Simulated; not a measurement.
# Simulated STM of Ti(0001)-c(4x2)-Co, hcp site, part 2 of 3

Wanted: filled- and empty-state images of Ti(0001)-c(4x2)-Co, hcp site.

Plane-wave DFT, PBE-D3(BJ), built-in PAW (the session's first sound run).

So far, work function, upper face (eV): step 2 (relaxing the slab) 4.09.

## Step 3: Band densities for the images

This step: plane-wave DFT, PBE-D3(BJ), built-in PAW; Tersoff-Hamann images.

In the Tersoff-Hamann model the current follows the density of the states between the Fermi level and the bias, at the tip's place. That density is a faint tail, so the mesh is dense, empty bands are added and converged tightly, and narrow windows give the spectrum.

File input.yaml:

```yaml
crystal:
  lattice:
    - [5.9, 0.0, 0.0]
    - [0.0, 5.1095498823, 0.0]
    - [0.0, 0.0, 26.3945888872]
  atoms:
    - { symbol: Ti, position: [0.0, 0.33333333, 0.3220357035] }
    - { symbol: Ti, position: [0.25, 0.83333333, 0.3220357035] }
    - { symbol: Ti, position: [0.5, 0.33333333, 0.3220357035] }
    - { symbol: Ti, position: [0.75, 0.83333333, 0.3220357035] }
    - { symbol: Ti, position: [0.0, 0.0, 0.4107773774] }
    - { symbol: Ti, position: [0.25, 0.5, 0.4107773774] }
    - { symbol: Ti, position: [0.5, 0.0, 0.4107773774] }
    - { symbol: Ti, position: [0.75, 0.5, 0.4107773774] }
    - { symbol: Ti, position: [0.0, 0.3147863466, 0.4998538983] }
    - { symbol: Ti, position: [0.2349485222, 0.8305850225, 0.4989519278] }
    - { symbol: Ti, position: [0.5, 0.351017836, 0.4949096198] }
    - { symbol: Ti, position: [0.7650514778, 0.8305850225, 0.4989519278] }
    - { symbol: Ti, position: [0.0, 0.0019671644, 0.5870638081] }
    - { symbol: Ti, position: [0.2577020226, 0.4922786693, 0.5808992082] }
    - { symbol: Ti, position: [0.5, 0.0051011844, 0.5764403297] }
    - { symbol: Ti, position: [0.7422979774, 0.4922786693, 0.5808992082] }
    - { symbol: Co, position: [0.5, 0.2853661367, 0.640091768], spin: 2.0 }
magnetization:
  spin_polarized: true
kpoints:
  mp_grid: { grid: [10, 12, 1] }
hamiltonian:
  xc: pbe
  dispersion: d3bj
scf:
  occupations: { method: fermi_dirac, width: 0.05 }
  convergence: { dr2_threshold: 1.0e-09 }
  n_extra_bands: 33
efield:
  axis: 3
  dipole_correction: true
  ramp_position: 0.97
  ramp_width: 0.06
output:
  band_densities:
    - { e_range: [-0.1, 0] }
    - { e_range: [-0.5, 0] }
    - { e_range: [-1.0, 0] }
    - { e_range: [0, 0.1] }
    - { e_range: [0, 0.5] }
    - { e_range: [0, 1.0] }
    - { e_range: [-2.0, -1.8] }
    - { e_range: [-1.8, -1.6] }
    - { e_range: [-1.6, -1.4] }
    - { e_range: [-1.4, -1.2] }
    - { e_range: [-1.2, -1.0] }
    - { e_range: [-1.0, -0.8] }
    - { e_range: [-0.8, -0.6] }
    - { e_range: [-0.6, -0.4] }
    - { e_range: [-0.4, -0.2] }
    - { e_range: [-0.2, 0.0] }
    - { e_range: [0.0, 0.2] }
    - { e_range: [0.2, 0.4] }
    - { e_range: [0.4, 0.6] }
    - { e_range: [0.6, 0.8] }
    - { e_range: [0.8, 1.0] }
    - { e_range: [1.0, 1.2] }
    - { e_range: [1.2, 1.4] }
    - { e_range: [1.4, 1.6] }
    - { e_range: [1.6, 1.8] }
    - { e_range: [1.8, 2.0] }
  band_residual_tolerance: 0.0001
  dos: { projected: true, e_range: [-5, 4] }
  write_potential: true
  write_density: true
  volumetric_format: npy
```

On the command line:

```sh
$ dft run input.yaml --threads 4 --pin off --max-ram 12288MiB --backend cpu --events-out ev --progress --plain --runs-dir out
```

Numbers of over 12 decimals in the logs are rounded to 6 here.

What it wrote:

```text
[...]
Crystal: 17 atoms, lattice volume = 795.700 Å³
Basis set: ecut = 420 eV, 15527 PW (Γ)
Bands: 138, of which v1, the nominal top of the filled ones, is band 105 counted from 1 (104 counted from 0)
Symmetry: 2 space group operations
k-points: 42 of 120 (time reversal used)
[...]
Starting moments: Σ|m| = 2 μB on 1 of 17 sites
[...]
SCF iter   1: F=—  HF=-45134.509022 eV  |F-HF|=—  |Δ(HF+E_count)|=         —  Δρ=3.53e-2 (↑3.53e-2 ↓3.19e-2)  dr2=2.95e2  dr2_m=2.76e0  M=0.285 μB ∫|m|=1.235 μB  β_m=0.35  ethr=3.10e-3  p=0.000 e·Å  D=1.12e-7 V/Å  ΔV_dip=-0.00 eV  dr2_dipole=1.80e1  V_vac-E_F(+/−)=8.04/8.04 eV  ⟨swp⟩=10.4  Hψ=55232  notcnv=0  defer=18
[...]
SCF iter  58: F=-45120.690841 eV  HF=-45120.690841 eV  |F-HF|=1.31e-10  |Δ(HF+E_count)|=  2.98e-10  Δρ=2.89e-8 (↑2.80e-8 ↓2.89e-8)  dr2=1.72e-11  dr2_m=4.06e-12  M=-3.923 μB ∫|m|=4.623 μB  ethr=1.00e-12  p=0.023 e·Å  D=5.14e-3 V/Å  ΔV_dip=-0.14 eV  dr2_dipole=1.43e-12  V_vac-E_F(+/−)=4.08/4.21 eV  ⟨swp⟩=1.2  Hψ=23886  notcnv=0
SCF 1 converged in 58 iterations: F = -45120.690841 eV  dr2 = 1.72e-11
[...]
Starting moments: Σ|m| = 4.38 μB on 5 of 17 sites
SCF iter   1: F=—  HF=-45134.019502 eV  |F-HF|=—  |Δ(HF+E_count)|=         —  Δρ=3.26e-2 (↑3.26e-2 ↓3.21e-2)  dr2=2.24e2  dr2_m=3.20e0  M=-0.017 μB ∫|m|=1.994 μB  β_m=0.30  ethr=3.10e-3  p=0.000 e·Å  D=1.12e-7 V/Å  ΔV_dip=-0.00 eV  dr2_dipole=6.82e0  V_vac-E_F(+/−)=8.13/8.13 eV  ⟨swp⟩=10.4  Hψ=54971  notcnv=0  defer=29
[...]
efield: sawtooth ramp at fractional position 0.9700 (kept from the solve that this one continues, or follows in the run), width 0.0600; the density the first Hamiltonian is built on has a dipole p = 0.000 e·Å; the dipole correction subtracts the counter field D = 1.12e-7 V/Å, which shifts the + side's vacuum level by -0.00 eV against the − side's; the planar-averaged density in the ramp window peaks in size at 3.3e-6 e/Å³
[...]
SCF iter   2: F=—  HF=-45123.569953 eV  |F-HF|=—  |Δ(HF+E_count)|=    1.04e1  Δρ=2.16e-2 (↑2.16e-2 ↓1.87e-2)  dr2=7.90e1  dr2_m=1.54e0  M=0.022 μB ∫|m|=2.039 μB  β_m=0.47  ethr=3.10e-3  p=0.148 e·Å  D=3.36e-2 V/Å  ΔV_dip=-0.89 eV  dr2_dipole=7.88e0  V_vac-E_F(+/−)=5.70/6.58 eV  ⟨swp⟩=5.3  Hψ=29244  notcnv=0  defer=383
[...]
SCF iter  17: F=—  HF=-45120.690646 eV  |F-HF|=—  |Δ(HF+E_count)|=   3.39e-3  Δρ=3.60e-4 (↑2.96e-4 ↓3.60e-4)  dr2=1.23e-2  dr2_m=5.83e-4  M=-3.993 μB ∫|m|=4.593 μB  β_m=0.57  ethr=3.97e-7  p=0.029 e·Å  D=6.57e-3 V/Å  ΔV_dip=-0.17 eV  dr2_dipole=5.70e-3  V_vac-E_F(+/−)=4.07/4.25 eV  ⟨swp⟩=4.2  Hψ=26985  notcnv=0  defer=293  recentre
[...]
NSCF: frozen V_eff on 42 k-points
[...]
SCF converged after 58 iterations
an eigenvalue changed by more than its tolerance at an iteration that met the thresholds in force, so the SCF went on 1 time: the last check found none over its tolerance
Magnetization: -3.9233 μB (102.5383 up, 106.4617 down)
Absolute magnetization: 4.6259 μB (∫|ρ↑−ρ↓|, with the PAW one-centre terms)
[...]
Per-site moments (μB) at R_I (Å): [(-0.633135, 1.194628), (-0.637191, 1.194628), (-0.668982, 1.194628), (-0.637191, 1.194628), (0.066099, 1.173077), (0.051690, 1.143624), (0.052556, 1.177470), (0.051690, 1.143624), (-0.025396, 1.145400), (-0.019558, 1.123921), (-0.040849, 1.143624), (-0.019558, 1.123921), (-0.012217, 1.155985), (0.0064084, 0.976358), (0.00507499, 0.910615), (0.0064084, 0.976358), (-0.023438, 0.910615)]
Free energy (F): -45120.690841 eV
[...]
Internal energy: -45120.479303 eV  (E = F + TS)
E sigma→0 (E₀):  -45120.585072 eV
Entropy (-TS):   -0.211538 eV (-12.443 meV/atom)
Fermi energy:    2.379387 eV
Dipole field:    D = 0.005143 V/Å  (p = 0.022614 e·Å, saw-weighted, corrected)
Work function:   Φ+ = 4.0777 eV   Φ− = 4.2134 eV
[...]
--- Band table (eV; the first three rows and the last of 84) ---
  k-point 0 ↑: bands = [... 101 lower, 2.4170, 2.4336, 2.6188, 2.6773, 2.7010, 2.7498, 2.7651, 2.8062, ... 29 higher]
  k-point 1 ↑: bands = [... 101 lower, 2.4636, 2.4652, 2.6082, 2.7015, 2.7295, 2.7685, 2.8650, 2.8792, ... 29 higher]
  k-point 2 ↑: bands = [... 101 lower, 2.5174, 2.5585, 2.5747, 2.7300, 2.7703, 2.8582, 2.8698, 2.9235, ... 29 higher]
  k-point 41 ↓: bands = [... 101 lower, 1.8219, 1.8396, 1.8820, 1.8984, 2.0365, 2.1246, 2.3802, 2.4156, ... 29 higher]
--- Band densities, each state counted as filled ---
  window                                       electrons  max residual (eV)  cut levels
  e_range: [-0.1, 0]                 0.975000 + 0.950000             2.6e-6           0
  e_range: [-0.5, 0]                 4.208333 + 6.250000             2.8e-6           0
  e_range: [-1, 0]                 11.466667 + 13.550000             2.8e-6           0
  e_range: [0, 0.1]                  1.741667 + 1.466667             5.5e-6           0
  e_range: [0, 0.5]                  7.683333 + 7.316667             2.8e-5           0
  e_range: [0, 1]                  18.775000 + 16.858333             4.8e-5           0
  e_range: [-2, -1.8]                2.241667 + 2.383333             1.3e-6           0
  e_range: [-1.8, -1.6]              2.925000 + 3.033333             1.1e-6           0
  e_range: [-1.6, -1.4]              2.750000 + 2.350000             1.1e-6           0
  e_range: [-1.4, -1.2]              2.341667 + 2.883333             1.0e-6           0
  e_range: [-1.2, -1]                2.083333 + 2.683333             1.0e-6           0
  e_range: [-1, -0.8]                2.050000 + 2.575000             7.8e-7           0
  e_range: [-0.8, -0.6]              3.883333 + 3.650000             2.0e-6           0
  e_range: [-0.6, -0.4]              2.575000 + 2.383333             2.5e-6           0
  e_range: [-0.4, -0.2]              1.283333 + 2.558333             2.2e-6           0
  e_range: [-0.2, 0]                 1.675000 + 2.383333             2.8e-6           0
  e_range: [0, 0.2]                  3.025000 + 3.008333             1.2e-5           0
  e_range: [0.2, 0.4]                3.200000 + 2.875000             1.3e-5           0
  e_range: [0.4, 0.6]                3.483333 + 3.050000             4.8e-5           0
  e_range: [0.6, 0.8]                3.866667 + 3.883333             4.7e-5           0
  e_range: [0.8, 1]                  5.200000 + 4.041667             4.4e-5           0
  e_range: [1, 1.2]                  3.358333 + 3.316667             3.0e-5           0
  e_range: [1.2, 1.4]                3.100000 + 3.516667             4.5e-6           0
  e_range: [1.4, 1.6]                3.275000 + 2.275000             3.9e-6           0
  e_range: [1.6, 1.8]                1.975000 + 2.625000             3.0e-6           0
  e_range: [1.8, 2]                  2.325000 + 2.883333             4.2e-6           0
```

Run time: 55 min. Hardware: 4 threads of Arm Neoverse V2, shared host; peak memory 9.3 GiB; 3.6 h of CPU time.

The column dr2 measures how far the density is from self-consistency, as an energy; F and HF (Harris–Foulkes) agree once it is small.

This step gave:

* energy at zero smearing: -45120.5851 eV
* total moment: -3.923 μB
* work function, upper face: 4.078 eV
* work function, lower face: 4.213 eV
* dipole along the normal: 0.02261 e·Å
* decay constant at -0.1 V: 1.112 Å⁻¹
* decay constant at -0.5 V: 1.128 Å⁻¹
* decay constant at -1 V: 1.145 Å⁻¹
* decay constant at +0.1 V: 1.093 Å⁻¹
* decay constant at +0.5 V: 1.041 Å⁻¹
* decay constant at +1 V: 0.9960 Å⁻¹
* step between the vacuum levels: -0.1357 eV

Tip height over the top atom over a1 and a2. Constant current at the density 3.282e-05 e/Å^3, sample bias +0.5 V.

Values in Å, 12 rows by 16 columns, each cell a mean:
```
3.34 3.35 3.38 3.42 3.46 3.49 3.52 3.54 3.54 3.53 3.52 3.49 3.45 3.41 3.38 3.35
3.32 3.33 3.35 3.38 3.43 3.46 3.48 3.50 3.51 3.50 3.48 3.45 3.41 3.38 3.35 3.33
3.30 3.31 3.33 3.36 3.41 3.44 3.47 3.49 3.49 3.49 3.47 3.44 3.40 3.36 3.33 3.31
3.29 3.31 3.33 3.37 3.42 3.46 3.49 3.51 3.51 3.50 3.48 3.45 3.41 3.36 3.33 3.30
3.30 3.32 3.35 3.40 3.46 3.50 3.53 3.55 3.56 3.55 3.53 3.49 3.44 3.39 3.35 3.31
3.33 3.34 3.39 3.44 3.50 3.54 3.57 3.59 3.60 3.59 3.57 3.54 3.48 3.43 3.38 3.34
3.36 3.38 3.43 3.48 3.55 3.59 3.62 3.64 3.64 3.64 3.62 3.58 3.53 3.47 3.42 3.38
3.39 3.41 3.46 3.51 3.57 3.62 3.65 3.66 3.67 3.66 3.64 3.61 3.56 3.50 3.45 3.41
3.41 3.43 3.48 3.53 3.59 3.63 3.66 3.67 3.68 3.67 3.65 3.62 3.57 3.52 3.47 3.43
3.42 3.44 3.48 3.53 3.58 3.62 3.65 3.66 3.67 3.66 3.64 3.62 3.57 3.52 3.47 3.43
3.40 3.42 3.45 3.50 3.55 3.59 3.62 3.63 3.64 3.63 3.61 3.58 3.54 3.49 3.45 3.41
3.38 3.39 3.42 3.47 3.51 3.55 3.58 3.59 3.60 3.59 3.57 3.54 3.50 3.46 3.42 3.39
```
Columns: a1 from 0 to 0.95; rows upwards: a2 from 0 to 0.944.

Tip height over the top atom over a1 and a2. Constant current at the density 3.268e-05 e/Å^3, sample bias +0.5 V, tip polarisation 0.4 along the up spin.

Values in Å, 12 rows by 16 columns, each cell a mean:
```
3.35 3.36 3.38 3.42 3.46 3.49 3.52 3.53 3.54 3.53 3.51 3.49 3.45 3.41 3.38 3.35
3.32 3.33 3.35 3.38 3.43 3.46 3.48 3.50 3.50 3.50 3.48 3.45 3.41 3.38 3.35 3.33
3.30 3.31 3.33 3.37 3.41 3.44 3.47 3.49 3.49 3.48 3.46 3.44 3.40 3.36 3.33 3.31
3.30 3.31 3.33 3.37 3.42 3.46 3.48 3.50 3.51 3.50 3.48 3.45 3.40 3.36 3.33 3.30
3.31 3.32 3.36 3.40 3.46 3.50 3.53 3.55 3.55 3.55 3.52 3.49 3.44 3.39 3.35 3.32
3.33 3.35 3.39 3.44 3.50 3.54 3.57 3.59 3.60 3.59 3.57 3.53 3.48 3.43 3.38 3.34
3.37 3.39 3.43 3.48 3.55 3.59 3.62 3.63 3.64 3.63 3.61 3.58 3.53 3.48 3.42 3.38
3.39 3.42 3.46 3.51 3.57 3.61 3.64 3.66 3.66 3.66 3.64 3.61 3.56 3.51 3.45 3.41
3.42 3.44 3.48 3.53 3.59 3.63 3.66 3.67 3.68 3.67 3.65 3.62 3.57 3.52 3.47 3.43
3.42 3.44 3.48 3.53 3.58 3.62 3.65 3.66 3.67 3.66 3.64 3.62 3.57 3.52 3.47 3.43
3.40 3.42 3.46 3.50 3.55 3.59 3.62 3.63 3.64 3.63 3.61 3.58 3.54 3.49 3.45 3.42
3.38 3.40 3.43 3.47 3.51 3.55 3.57 3.59 3.60 3.59 3.57 3.54 3.50 3.46 3.42 3.39
```
Columns: a1 from 0 to 0.95; rows upwards: a2 from 0 to 0.944.

Tip height over the top atom over a1 and a2. Constant current at the density 1.430e-05 e/Å^3, sample bias -0.5 V.

Ten even steps from '0' (3.35 Å) to '9' (3.67 Å):
```
11122233333333322211
11111121111111211111
11111111000001111111
11111100000000011111
11111110000000111111
11111111100011111111
22222222222222222222
22333344433344433332
33344555555555554433
34445666777776665444
44456678888888766544
44556788999998876554
44566789999999876654
44556789999999876554
34456778899988776544
33445667788877665443
22334556666666554332
22233344455544433322
```
Columns: a1 from 0 to 0.95; rows upwards: a2 from 0 to 0.944.

Tip height over the top atom over a1 and a2. Constant current at the density 2.961e-05 e/Å^3, sample bias -1 V, tip polarisation 0.4 along the up spin.

Values in Å, 12 rows by 16 columns, each cell a mean:
```
3.33 3.34 3.36 3.38 3.41 3.44 3.45 3.47 3.47 3.46 3.45 3.43 3.40 3.38 3.35 3.34
3.32 3.33 3.34 3.36 3.38 3.40 3.41 3.41 3.42 3.41 3.41 3.39 3.37 3.35 3.34 3.32
3.33 3.34 3.35 3.36 3.37 3.39 3.39 3.40 3.40 3.40 3.39 3.38 3.37 3.36 3.35 3.34
3.36 3.37 3.38 3.39 3.40 3.41 3.42 3.42 3.42 3.42 3.42 3.41 3.40 3.39 3.37 3.36
3.40 3.41 3.42 3.44 3.46 3.48 3.49 3.50 3.50 3.49 3.49 3.48 3.46 3.44 3.42 3.41
3.44 3.45 3.46 3.49 3.52 3.54 3.55 3.56 3.57 3.56 3.55 3.53 3.51 3.48 3.46 3.44
3.47 3.48 3.50 3.53 3.57 3.60 3.62 3.64 3.64 3.63 3.62 3.60 3.56 3.53 3.50 3.48
3.48 3.49 3.52 3.55 3.60 3.63 3.66 3.68 3.68 3.67 3.65 3.63 3.59 3.55 3.51 3.49
3.47 3.49 3.52 3.55 3.60 3.64 3.67 3.69 3.69 3.69 3.67 3.63 3.59 3.55 3.51 3.48
3.45 3.46 3.49 3.53 3.58 3.62 3.65 3.67 3.68 3.67 3.65 3.61 3.57 3.53 3.49 3.46
3.40 3.42 3.45 3.48 3.53 3.57 3.60 3.61 3.62 3.61 3.59 3.56 3.52 3.48 3.44 3.41
3.37 3.38 3.40 3.43 3.48 3.51 3.53 3.55 3.56 3.55 3.53 3.50 3.46 3.43 3.40 3.37
```
Columns: a1 from 0 to 0.95; rows upwards: a2 from 0 to 0.944.

Density over a1 and a2. Constant height 3.5 Å over the top atom, sample bias +0.1 V, tip polarisation 0.4 along the up spin.

Values in units of 1e-6 e/Å³, 12 rows by 16 columns, each cell a mean:
```
7.2 7.2 7.2 7.2 7.1 7.0 6.9 6.8 6.7 6.8 6.9 7.1 7.2 7.2 7.2 7.2
6.8 6.8 6.8 6.7 6.7 6.5 6.4 6.3 6.3 6.3 6.4 6.6 6.7 6.8 6.8 6.8
6.5 6.5 6.5 6.4 6.3 6.2 6.1 6.0 6.0 6.0 6.1 6.2 6.4 6.4 6.5 6.5
6.5 6.5 6.4 6.4 6.3 6.2 6.1 6.0 6.0 6.0 6.1 6.3 6.4 6.4 6.4 6.5
6.6 6.7 6.7 6.7 6.7 6.6 6.4 6.3 6.2 6.3 6.5 6.6 6.7 6.7 6.7 6.7
7.0 7.0 7.1 7.2 7.2 7.1 6.9 6.7 6.6 6.7 6.9 7.1 7.2 7.2 7.1 7.0
7.6 7.6 7.8 8.0 8.0 7.9 7.6 7.3 7.2 7.4 7.7 7.9 8.0 7.9 7.8 7.6
8.0 8.1 8.3 8.5 8.6 8.4 8.1 7.8 7.7 7.9 8.2 8.5 8.6 8.5 8.3 8.1
8.4 8.5 8.7 8.9 9.0 8.8 8.5 8.2 8.1 8.3 8.6 8.9 9.0 8.9 8.6 8.4
8.4 8.5 8.7 8.9 8.9 8.8 8.5 8.3 8.2 8.3 8.6 8.8 8.9 8.8 8.7 8.5
8.2 8.2 8.3 8.5 8.5 8.4 8.2 8.0 7.9 8.0 8.2 8.4 8.5 8.4 8.3 8.2
7.8 7.8 7.9 7.9 7.9 7.8 7.6 7.5 7.4 7.5 7.7 7.8 7.9 7.9 7.9 7.8
```
Columns: a1 from 0 to 0.95; rows upwards: a2 from 0 to 0.944.

Table of local density of states 4 A over the top atom by energy, zero at the Fermi level; values in e/(Å³ eV):

```
energy (eV)  mean over the cell  over Co (atom 17)  over Ti (atom 13)
      -1.90              2.7e-6             4.3e-6             1.1e-6
      -1.70              4.0e-6             8.7e-6             1.4e-6
      -1.50              6.4e-6             1.5e-5             2.2e-6
      -1.30              9.0e-6             2.4e-5             3.2e-6
      -1.10              7.0e-6             1.9e-5             2.7e-6
      -0.90              7.6e-6             1.2e-5             4.9e-6
      -0.70              1.1e-5             1.5e-5             8.2e-6
      -0.50              1.1e-5             2.1e-5             7.7e-6
      -0.30              6.6e-6             1.1e-5             5.4e-6
      -0.10              1.2e-5             1.1e-5             1.2e-5
      -0.05              1.1e-5             1.0e-5             1.1e-5
       0.05              2.5e-5             2.6e-5             2.7e-5
       0.10              2.3e-5             2.4e-5             2.3e-5
       0.30              2.3e-5             3.3e-5             1.6e-5
       0.50              3.5e-5             6.4e-5             2.0e-5
       0.70              4.0e-5             8.0e-5             2.1e-5
       0.90              6.6e-5             1.4e-4             3.5e-5
       1.10              5.3e-5             9.8e-5             3.9e-5
       1.30              3.7e-5             7.9e-5             2.3e-5
       1.50              1.2e-4             3.1e-4             4.6e-5
```

Table of spin polarisation of the vacuum states at 4 A by energy, zero at the Fermi level:

```
energy (eV)  mean over the cell  over Co (atom 17)  over Ti (atom 13)
      -1.90             -0.0955             -0.107            -0.0605
      -1.70             -0.0981             -0.134            -0.0777
      -1.50              0.0730             0.0650             0.0917
      -1.30              -0.112            -0.0988             -0.109
      -1.10               0.197              0.163              0.192
      -0.90              -0.229             -0.178             -0.300
      -0.70               0.183              0.159              0.232
      -0.50            -0.00171           -0.00808           -0.00978
      -0.30             -0.0528            -0.0645             0.0307
      -0.10              -0.151             -0.198             -0.157
      -0.05              -0.229             -0.244             -0.269
       0.05             -0.0470            -0.0917            -0.0349
       0.10             -0.0311            -0.0177            -0.0618
       0.30               0.203              0.152              0.293
       0.50              -0.118            -0.0661             -0.172
       0.70              0.0686             0.0324             0.0965
       0.90             -0.0725            -0.0559            -0.0934
       1.10              0.0798             0.0908             0.0474
       1.30              0.0819             0.0179              0.211
       1.50             -0.0604            -0.0620            -0.0884
```

States from 0 to 0.1 eV. Planar mean of the window's density against height over the top atom:

```
height over the top atom (Å)  planar mean of the window's density (e/Å³)
                        1.50                                      5.0e-4
                        1.75                                      3.0e-4
                        2.00                                      1.8e-4
                        2.25                                      1.1e-4
                        2.50                                      6.4e-5
                        2.75                                      3.8e-5
                        3.00                                      2.2e-5
                        3.25                                      1.3e-5
                        3.50                                      7.6e-6
                        3.75                                      4.4e-6
                        4.00                                      2.5e-6
                        4.25                                      1.5e-6
                        4.50                                      8.5e-7
                        4.75                                      4.9e-7
                        5.00                                      2.8e-7
                        5.25                                      1.6e-7
                        5.50                                      9.3e-8
                        5.75                                      5.4e-8
                        6.00                                      3.1e-8
                        6.25                                      1.8e-8
                        6.50                                      1.0e-8
                        6.75                                      5.9e-9
                        7.00                                      3.4e-9
                        7.25                                      2.0e-9
```

Projected DOS per atom over height of the atomic layer and energy from the Fermi level. Layers: Ti4 Ti4 Ti4 Ti4 Co from below.

Ten even steps from '_' (0.03 states/eV) to '@' (6.68 states/eV), each cell a mean:
```
::::::::..
::::----..
--------..
--::::--..
--::..::..
::........
::........
--::::::::
........::
........@@
......::@@
........##
........==
__......::
__________
__________
__________
__________
__________
__________
__________
__________
```
Columns: height of the atomic layer (Å) from 8.5 to 16.9 (not evenly spaced); rows upwards: energy from the Fermi level (eV) from -4.97 to 1.54.

Site moment by atom:

```
atom  site moment (μB)
 Ti1            -0.633
 Ti2            -0.637
 Ti3            -0.669
 Ti4            -0.637
 Ti5             0.066
 Ti6             0.052
 Ti7             0.053
 Ti8             0.052
 Ti9            -0.025
Ti10            -0.020
Ti11            -0.041
Ti12            -0.020
Ti13            -0.012
Ti14             0.006
Ti15             0.005
Ti16             0.006
Co17            -0.023
```

(Continued in part 3 of 3.)

[Logs are printed without paths, hosts, clocks, repeated set-up lines and the standing remarks that a program may print on its own settings, such as how far it seeks lower states.]

[Hosts, paths, dates, database ids (printed as entryN), source tags and the programs' standing remarks are cut or masked in the printed files.]
